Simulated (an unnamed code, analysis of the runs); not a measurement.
**Scatterers in a linear C chain**

Aim: how strongly do single defects scatter electrons in this chain?

Method: DFT LDA, plane waves, PAW; relaxation of a chain's period, in the first sound run; inputs show where later runs differ, in the unnamed code.

Most raw output is cut from this account.

**1. Set-up**

The cell holds 1 atom: 1 C. Cell: a = 7.500 Å, b = 7.500 Å, c = 1.414 Å, α = 90.0°, β = 90.0°, γ = 90.0°. Vacuum lies along a and b. The structure's axis is c.

**2. The relaxed wire**

Band widths follow the bond lengths, so the chain is relaxed first. The atoms and the third cell vector are free; the box across stays fixed as vacuum. Moments are seeded so that a magnetic state can form if it lies lower. A Fermi-Dirac smearing is set since the result may be a metal. The pressure printed is a third of the stress's trace over the whole box, vacuum included; only the stress along the axis is relaxed.

Contents of input.yaml:

```yaml
crystal:
  lattice:
    - [7.5, 0.0, 0.0]
    - [0.0, 7.5, 0.0]
    - [0.0, 0.0, 1.4136]
  atoms:
    - { symbol: C, position: [0.5, 0.5, 0.0], spin: 0.3 }
magnetization:
  spin_polarized: true
kpoints:
  mp_grid: { grid: [1, 1, 57] }
scf:
  occupations: { method: fermi_dirac, width: 0.05 }
hamiltonian:
  xc: lda
relax:
  cell: { fix: [a, b, alpha, beta, gamma] }
  max_steps: 60
```

The run is started by

```
dft run input.yaml --threads 4 --pin off --max-ram 8192MiB --backend cpu --events-out ev --progress --plain --runs-dir out
```

Elapsed: 4 s, on 4 threads of Intel Xeon Platinum 8488C (Sapphire Rapids), shared host; peak memory 0.35 GiB; 13 s of CPU time.

The steps of the relaxation:

| step | energy less that of the first step (eV) | largest force component (eV/Å) | pressure (GPa) | volume (Å³) |
| --- | --- | --- | --- | --- |
| 1 | 0.0000 | 0.0000 | -7.04 | 79.52 |
| 2 | -0.4227 | 0.0000 | -4.19 | 75.59 |
| 3 | -0.5855 | 0.0000 | 0.06 | 71.71 |
| 4 | -0.5855 | 0.0000 | 0.02 | 71.74 |
| 5* | -0.5838 | 0.0000 | -0.01 | 71.74 |

Relaxation steps marked * repeat the geometry before them on a plane-wave basis chosen anew for their cell, so energy and pressure can jump there.

| cell as run | before | after | change |
| --- | --- | --- | --- |
| c (Å) | 1.414 | 1.275 | -9.8 % |

Final coordinates:

```xyz
1
Lattice="7.5000 0.0000 0.0000 0.0000 7.5000 0.0000 0.0000 0.0000 1.2754" Properties=species:S:1:pos:R:3
C     3.7500    3.7500    0.0000
```

This step gave:

* energy at zero smearing: -241.7747 eV
* cell length along the wire: 1.275 Å

The cell's length comes to 1.275 Å with no moment.

**3. The wire at its relaxed period**

This step: DFT LDA, plane waves, PAW; channels and complex bands of a perfect chain (unnamed code).

At the relaxed period the Bloch states of the perfect chain are found at each energy: those that move forward count the open channels, and those that decay describe how a disturbance dies away inside the wire itself. An energy step of 0.035 eV is under the 0.039 eV that the program asks for its thermal average at 300 K.

Contents of input.yaml:

```yaml
crystal:
  lattice:
    - [7.5, 0.0, 0.0]
    - [0.0, 7.5, 0.0]
    - [0.0, 0.0, 1.2754223392]
  atoms:
    - { symbol: C, position: [0.5, 0.5, 0.0] }
kpoints:
  mp_grid: { grid: [1, 1, 63] }
scf:
  occupations: { method: fermi_dirac, width: 0.05 }
hamiltonian:
  xc: lda
output:
  transmission:
    e_range: [-2, 2]
    de: 0.035
    kmesh: [1, 1]
    reduced_basis: true
    leads: [[0, 0]]
```

Elapsed: 4.3 s, on 4 threads; peak memory 0.38 GiB; 13 s of CPU time.

Numbers from this step:

```yaml
energy_at_zero_smearing: -241.7753 eV
channels_at_the_energy_nearest_the_fermi_level_one_spin: 2
conductance_of_the_lead_as_this_run_defines_it: 2.000 G₀
band_gap: 0 eV
```

The open channels of the lead, one spin stays at 2 for energy from -2 to 1.99 eV.

The slowest values at each energy, most degenerate partners merged, listed up to 1.5 1/Å. Im kz of the slowest decaying states against energy, zero at the Fermi level:

| energy (eV) | decay 1 (Å⁻¹) | decay 2 (Å⁻¹) | decay 3 (Å⁻¹) | decay 4 (Å⁻¹) |
| --- | --- | --- | --- | --- |
| -2.000 | 0.925 | 1.30 | 1.49 | - |
| -1.790 | 0.927 | 1.27 | 1.47 | - |
| -1.615 | 0.929 | 1.26 | 1.45 | - |
| -1.405 | 0.93 | 1.23 | 1.43 | 1.48 |
| -1.195 | 0.931 | 1.21 | 1.42 | 1.46 |
| -0.985 | 0.931 | 1.19 | 1.40 | 1.44 |
| -0.810 | 0.931 | 1.17 | 1.38 | 1.43 |
| -0.600 | 0.931 | 1.14 | 1.36 | 1.41 |
| -0.390 | 0.930 | 1.12 | 1.34 | 1.39 |
| -0.215 | 0.929 | 1.09 | 1.32 | 1.37 |
| -0.005 | 0.927 | 1.07 | 1.30 | 1.35 |
| 0.205 | 0.925 | 1.04 | 1.28 | 1.33 |
| 0.415 | 0.922 | 1.01 | 1.26 | 1.31 |
| 0.590 | 0.920 | 0.989 | 1.24 | 1.29 |
| 0.800 | 0.916 | 0.960 | 1.22 | 1.27 |
| 1.010 | 0.912 | 0.930 | 1.19 | 1.25 |
| 1.185 | 0.904 | 0.909 | 1.17 | 1.23 |
| 1.395 | 0.872 | 0.904 | 1.15 | 1.21 |
| 1.605 | 0.838 | 0.899 | 1.13 | 1.18 |
| 1.815 | 0.804 | 0.893 | 1.10 | 1.16 |

By hand: the program gives 2.7549 × 10^14 S/m² over the cell's cross-section of 56.25 Å² = 5.625 × 10^-19 m², so one cell conducts 1.550 × 10^-4 S. Divided by G0 = 2e²/h = 7.748 × 10^-5 S this is 2.00 G0, a resistance of 6.45 kΩ.

At the computed energy nearest the Fermi level there are 2 channels a spin, and the thermal average gives 2.00 G₀.

**4. Transmission, 16 atoms, spin none, defect one atom moved sideways, not relaxed**

This step: DFT LDA, plane waves, PAW; transmission of a junction in a chain (unnamed code).

System of this step: linear C chain, one atom moved sideways, not relaxed. The cell holds 16 atoms: 16 C. Cell: a = 7.500 Å, b = 7.500 Å, c = 20.407 Å, α = 90.0°, β = 90.0°, γ = 90.0°. Regions: held atoms, 8 atoms (8 C); free atoms, 8 atoms (8 C). Vacuum lies along a and b. The structure's axis is c.

The cell is now read as a scatterer between two semi-infinite leads, named by two sites one period apart. The scattering states in its self-consistent potential are matched to the leads' states at each energy. One point across is taken, as for a wire in vacuum.

Contents of input.yaml:

```yaml
crystal:
  lattice:
    - [7.5, 0.0, 0.0]
    - [0.0, 7.5, 0.0]
    - [0.0, 0.0, 20.4067574274]
  atoms:
    - { symbol: C, position: [0.5, 0.5, 0.0] }
    - { symbol: C, position: [0.5, 0.5, 0.0625] }
    - { symbol: C, position: [0.5, 0.5, 0.125] }
    - { symbol: C, position: [0.5, 0.5, 0.1875] }
    - { symbol: C, position: [0.5, 0.5, 0.25] }
    - { symbol: C, position: [0.5, 0.5, 0.3125] }
    - { symbol: C, position: [0.5, 0.5, 0.375] }
    - { symbol: C, position: [0.5, 0.5, 0.4375] }
    - { symbol: C, position: [0.553333333, 0.5, 0.5] }
    - { symbol: C, position: [0.5, 0.5, 0.5625] }
    - { symbol: C, position: [0.5, 0.5, 0.625] }
    - { symbol: C, position: [0.5, 0.5, 0.6875] }
    - { symbol: C, position: [0.5, 0.5, 0.75] }
    - { symbol: C, position: [0.5, 0.5, 0.8125] }
    - { symbol: C, position: [0.5, 0.5, 0.875] }
    - { symbol: C, position: [0.5, 0.5, 0.9375] }
kpoints:
  mp_grid: { grid: [1, 1, 6] }
scf:
  occupations: { method: fermi_dirac, width: 0.05 }
hamiltonian:
  xc: lda
output:
  transmission:
    e_range: [-2, 2]
    de: 0.035
    kmesh: [1, 1]
    reduced_basis: true
    leads: [[15, 0]]
  dos: { projected: true, e_range: [-4, 3] }
  write_potential: true
  write_density: true
  volumetric_format: npy
  elf: true
```

Run time: 17 s. Hardware: 4 threads; peak memory 1.2 GiB.

This step gave:

* energy at zero smearing: -3867.8558 eV
* transmission at the energy nearest the Fermi level, one spin: 1.989
* step of the lead's Hamiltonian: 4.3 meV
* conductance of the junction: 1.989 G₀

The transmission, one spin by energy, zero at the Fermi level:

energy (eV), transmission, one spin and a bar from the least value:
```
   -2.000       1.99 ##############################
   -1.895       1.99 ##############################
   -1.790       1.99 ##############################
   -1.685       1.99 ##############################
   -1.615       1.99 ##############################
   -1.510       1.99 ##############################
   -1.405       1.99 ##############################
   -1.300       1.99 ##############################
   -1.195       1.99 ##############################
   -1.090       1.99 ##############################
   -0.985       1.99 ##############################
   -0.915       1.99 ##############################
   -0.810       1.99 ##############################
   -0.705       1.99 ##############################
   -0.600       1.99 ##############################
   -0.495       1.99 ##############################
   -0.390       1.99 ##############################
   -0.285       1.99 #############################
   -0.215       1.99 #############################
   -0.110       1.99 #############################
   -0.005       1.99 #############################
    0.100       1.99 ############################
    0.205       1.99 ###########################
    0.310       1.99 ###########################
    0.415       1.98 ##########################
    0.485       1.98 #########################
    0.590       1.98 ########################
    0.695       1.98 #######################
    0.800       1.98 #####################
    0.905       1.97 ####################
    1.010       1.97 ##################
    1.115       1.97 ################
    1.185       1.96 ###############
    1.290       1.96 #############
    1.395       1.96 ###########
    1.500       1.95 #########
    1.605       1.95 ######
    1.710       1.94 ####
    1.815       1.94 ##
    1.885       1.93
```

The open channels of the lead, one spin stays at 2 for energy from -2 to 1.99 eV.

Projected DOS an atom over height of the atomic layer and energy from the Fermi level. Layers: C C C C C C C C C C C C C C C C (hydrogen named only where alone); broadened by a Gaussian of 0.15 eV, since few k-points sample the long cell.

Ten even steps from '_' (0.126 states/eV) to '@' (0.479 states/eV), each cell a mean:
```
..____________......____________
__..__..__....__==__....__..__..
__::__::........++........::__::
..::..::........--........::..::
..::..::..::..::--::..::..::..::
..::..::..::..::::::..::..::..::
..............::--::............
::..::..::..::::==::::..::..::..
::..::::::::::::==::::::::::::..
::::::::::::::------::::::::::::
::..::::::::..::--::..::::::::..
::::::::::::::::==::::::::::::::
::--::--::::----++----::::--::--
----------------++--------------
------------::--==--::----------
--------------==++==------------
--====--====--==**==--====--====
--====--====--++##++--====--====
--====--====--++**++--====--====
**==--**++--++******++--++**--==
%%++--**##====%%@@%%====##**--++
##==::++##--::##@@##::--##++::==
```
Columns: height of the atomic layer (Å) from 0 to 19.1; rows upwards: energy from the Fermi level (eV) from -3.98 to 1.47.

Valence density in the ca plane at fractional y = 0.500, with atoms of C within 0.2 Å of it. It is the smooth field of the valence electrons, not physical close to the nuclei.

Ten even steps from '0' (0.0 e/Å³) to '9' (2.4 e/Å³), each cell a mean:
```
00000000000000000000000000000000000000000000
00000000000000000000000000000000000000000000
00000000000000000000000000000000000000000000
00000000000000000000000000000000000000000000
00000000000000000000000000000000000000000000
00000000000000000000000000000000000000000000
00000000000000112100000000000000000000000000
11111111111112355422111111111111111111111111
55555555555556787865555555555555555555555555
99899899989988877898999899899989989998998999
77777778777776533466777777777777777777777777
33333333333332111123333333333333333333333333
00000000000000000000000000000000000000000000
00000000000000000000000000000000000000000000
00000000000000000000000000000000000000000000
00000000000000000000000000000000000000000000
00000000000000000000000000000000000000000000
00000000000000000000000000000000000000000000
00000000000000000000000000000000000000000000
00000000000000000000000000000000000000000000
```
Columns run along c (16.0 Å, from fractional 0.22 to 1.00 of the cell), rows up along a (7.5 Å). Atoms in or near the plane, at fractional coordinates: C at (0.25, 0.50), C at (0.31, 0.50), C at (0.38, 0.50), C at (0.44, 0.50), C at (0.50, 0.55), C at (0.56, 0.50), C at (0.62, 0.50), C at (0.69, 0.50), C at (0.75, 0.50), C at (0.81, 0.50), C at (0.88, 0.50), C at (0.94, 0.50).

Electrostatic potential energy in the ca plane at fractional y = 0.500, with atoms of C within 0.2 Å of it. With pseudopotentials it is smooth inside the atoms' cores, unlike the true potential.

Ten even steps from '0' (-72 eV) to '9' (1 eV), each cell a mean:
```
99999999999999999999999999999999999999999999
99999999999999999999999999999999999999999999
99999999999999999999999999999999999999999999
99999999999999999999999999999999999999999999
99999999999999999999999999999999999999999999
99999999999999999999999999999999999999999999
99999999999999988999999999999999999999999999
98899889889988843688898899889889988988998898
75366347536634510263475366347536634753663475
41023004102300421430041023004102300410320040
52144125214412677751252144125214412521441252
87788778778877999987787788778778877877887787
99999999999999999999999999999999999999999999
99999999999999999999999999999999999999999999
99999999999999999999999999999999999999999999
99999999999999999999999999999999999999999999
99999999999999999999999999999999999999999999
99999999999999999999999999999999999999999999
99999999999999999999999999999999999999999999
99999999999999999999999999999999999999999999
```
Columns run along c (16.0 Å, from fractional 0.22 to 1.00 of the cell; values clipped at the 3rd and 97th percentile), rows up along a (7.5 Å). Atoms in or near the plane, at fractional coordinates: C at (0.25, 0.50), C at (0.31, 0.50), C at (0.38, 0.50), C at (0.44, 0.50), C at (0.50, 0.55), C at (0.56, 0.50), C at (0.62, 0.50), C at (0.69, 0.50), C at (0.75, 0.50), C at (0.81, 0.50), C at (0.88, 0.50), C at (0.94, 0.50).

ELF in the ca plane at fractional y = 0.500, with atoms of C within 0.2 Å of it. It is the smooth field of the valence electrons, not physical close to the nuclei.

Ten even steps from '0' (0.00) to '9' (0.88), each cell a mean:
```
00000000000000000000000000000000000000000000
00000000000000000000000000000000000000000000
00000000000000000000000000000000000000000000
00000000000000123200000000000000000000000000
00000000000001355420000000000000000000000000
22222222222112578742112222222222222222222222
55555555555435799874345555555555555555555555
87788778778767976886688788778778877877887787
97689679769957941795798689679759967975996797
95178149518814963881495188149518814951881495
96389359638935986983696389369638836963883596
98788789878988864788898788789878878987887898
66666666666777532467776666666666666666666666
33333333333444210134443333333333333333333333
11111111111121000012111111111111111111111111
00000000000000000000000000000000000000000000
00000000000000000000000000000000000000000000
00000000000000000000000000000000000000000000
00000000000000000000000000000000000000000000
00000000000000000000000000000000000000000000
```
Columns run along c (16.0 Å, from fractional 0.22 to 1.00 of the cell), rows up along a (7.5 Å). Atoms in or near the plane, at fractional coordinates: C at (0.25, 0.50), C at (0.31, 0.50), C at (0.38, 0.50), C at (0.44, 0.50), C at (0.50, 0.55), C at (0.56, 0.50), C at (0.62, 0.50), C at (0.69, 0.50), C at (0.75, 0.50), C at (0.81, 0.50), C at (0.88, 0.50), C at (0.94, 0.50).

By hand: the program gives 2.7404 × 10^14 S/m² over the cell's cross-section of 56.25 Å² = 5.625 × 10^-19 m², so one cell conducts 1.541 × 10^-4 S. Divided by G0 = 2e²/h = 7.748 × 10^-5 S this is 1.99 G0, a resistance of 6.49 kΩ.

The conductance is 1.99 G₀, with 2 channels a spin open in the lead. The lead's Hamiltonian steps by 4.3 meV, which the program lets pass, though it counts in the error estimate.

**5. Landauer integrals, 16 atoms**

This step: Landauer integrals over the computed T(E), interpolated linearly between its energies (analysis of the runs above).

Conductance and thermopower are moments of T(E) over the thermal window; sliding the window along E stands for a gate that leaves T(E) rigid.

Numbers from this step:

```
conductance at 300 K, interpolated from T(E) : 1.989 G₀
thermopower at 300 K                         : 0.03197 μV/K
Lorenz number over L0                        : 0.9994
```

T(E) held rigid; rough near sharp steps of T(E). Conductance at 300 K against shift of the leads' level:

| shift of the leads' level (eV) | conductance at 300 K (G₀) |
| --- | --- |
| -1.65 | 1.99 |
| -1.55 | 1.99 |
| -1.40 | 1.99 |
| -1.30 | 1.99 |
| -1.20 | 1.99 |
| -1.10 | 1.99 |
| -0.95 | 1.99 |
| -0.85 | 1.99 |
| -0.75 | 1.99 |
| -0.65 | 1.99 |
| -0.50 | 1.99 |
| -0.40 | 1.99 |
| -0.30 | 1.99 |
| -0.15 | 1.99 |
| -0.05 | 1.99 |
| 0.05 | 1.99 |
| 0.15 | 1.99 |
| 0.30 | 1.99 |
| 0.40 | 1.98 |
| 0.50 | 1.98 |
| 0.65 | 1.98 |
| 0.75 | 1.98 |
| 0.85 | 1.97 |
| 0.95 | 1.97 |
| 1.10 | 1.97 |
| 1.20 | 1.96 |
| 1.30 | 1.96 |
| 1.40 | 1.96 |
| 1.55 | 1.95 |
| 1.65 | 1.94 |

T(E) held rigid; rough near sharp steps of T(E). Table of thermopower at 300 K by shift of the leads' level:

| shift of the leads' level (eV) | thermopower at 300 K (μV/K) |
| --- | --- |
| -1.65 | 0.00174 |
| -1.55 | 0.00172 |
| -1.45 | 0.00133 |
| -1.40 | 0.00109 |
| -1.30 | 5.0e-4 |
| -1.20 | -3.0e-4 |
| -1.10 | -7.6e-4 |
| -1.05 | -8.0e-4 |
| -0.95 | -6.3e-4 |
| -0.85 | 1.6e-4 |
| -0.75 | 0.00158 |
| -0.65 | 0.00348 |
| -0.60 | 0.00449 |
| -0.50 | 0.00739 |
| -0.40 | 0.0109 |
| -0.30 | 0.0151 |
| -0.20 | 0.0199 |
| -0.15 | 0.0226 |
| -0.05 | 0.0288 |
| 0.05 | 0.0354 |
| 0.15 | 0.0430 |
| 0.20 | 0.0470 |
| 0.30 | 0.0555 |
| 0.40 | 0.0643 |
| 0.50 | 0.0737 |
| 0.60 | 0.0831 |
| 0.65 | 0.0877 |
| 0.75 | 0.0970 |
| 0.85 | 0.106 |
| 0.95 | 0.115 |
| 1.05 | 0.123 |
| 1.10 | 0.127 |
| 1.20 | 0.134 |
| 1.30 | 0.140 |
| 1.40 | 0.147 |
| 1.45 | 0.150 |
| 1.55 | 0.156 |
| 1.65 | 0.162 |

The two levels move by half the bias each and T(E) is held rigid. Current from the zero-bias T(E) against bias:

| bias (V) | current from the zero-bias T(E) (μA) |
| --- | --- |
| 0.000 | 0 |
| 0.100 | 15.4 |
| 0.200 | 30.8 |
| 0.300 | 46.2 |
| 0.400 | 61.7 |
| 0.500 | 77.1 |
| 0.600 | 92.5 |
| 0.700 | 108 |
| 0.800 | 123 |
| 0.900 | 139 |
| 1.000 | 154 |
| 1.100 | 169 |
| 1.200 | 185 |
| 1.300 | 200 |
| 1.400 | 216 |
| 1.500 | 231 |
| 1.600 | 246 |
| 1.700 | 262 |
| 1.800 | 277 |
| 1.900 | 292 |
| 2.000 | 308 |

By hand, Mott's formula: S = −(π²k²T/3e) d ln T/dE, and π²k²T/3e = 7.33 μV/K × eV at 300 K. The computed T is 1.99 at -0.075 eV and 1.99 at +0.065 eV, so d ln T/dE ≈ -0.00431 per eV and S ≈ 0.0316 μV/K, against 0.0320 from the integrals.

The thermopower is 0.0320 μV/K. The Lorenz ratio is 1.00, where the Wiedemann-Franz law gives 1. Moving the level by up to 0.1 eV either way gives 0.026 to 0.039 μV/K.

(Continued in part 2 of 3.)

[Logs are printed without paths, hosts, clocks, repeated set-up lines and the standing remarks that a program may print on its own settings, such as how far it seeks lower states.]

[Hosts, paths, dates, database ids (printed as entryN), source tags and the programs' standing remarks are cut or masked in the printed files.]
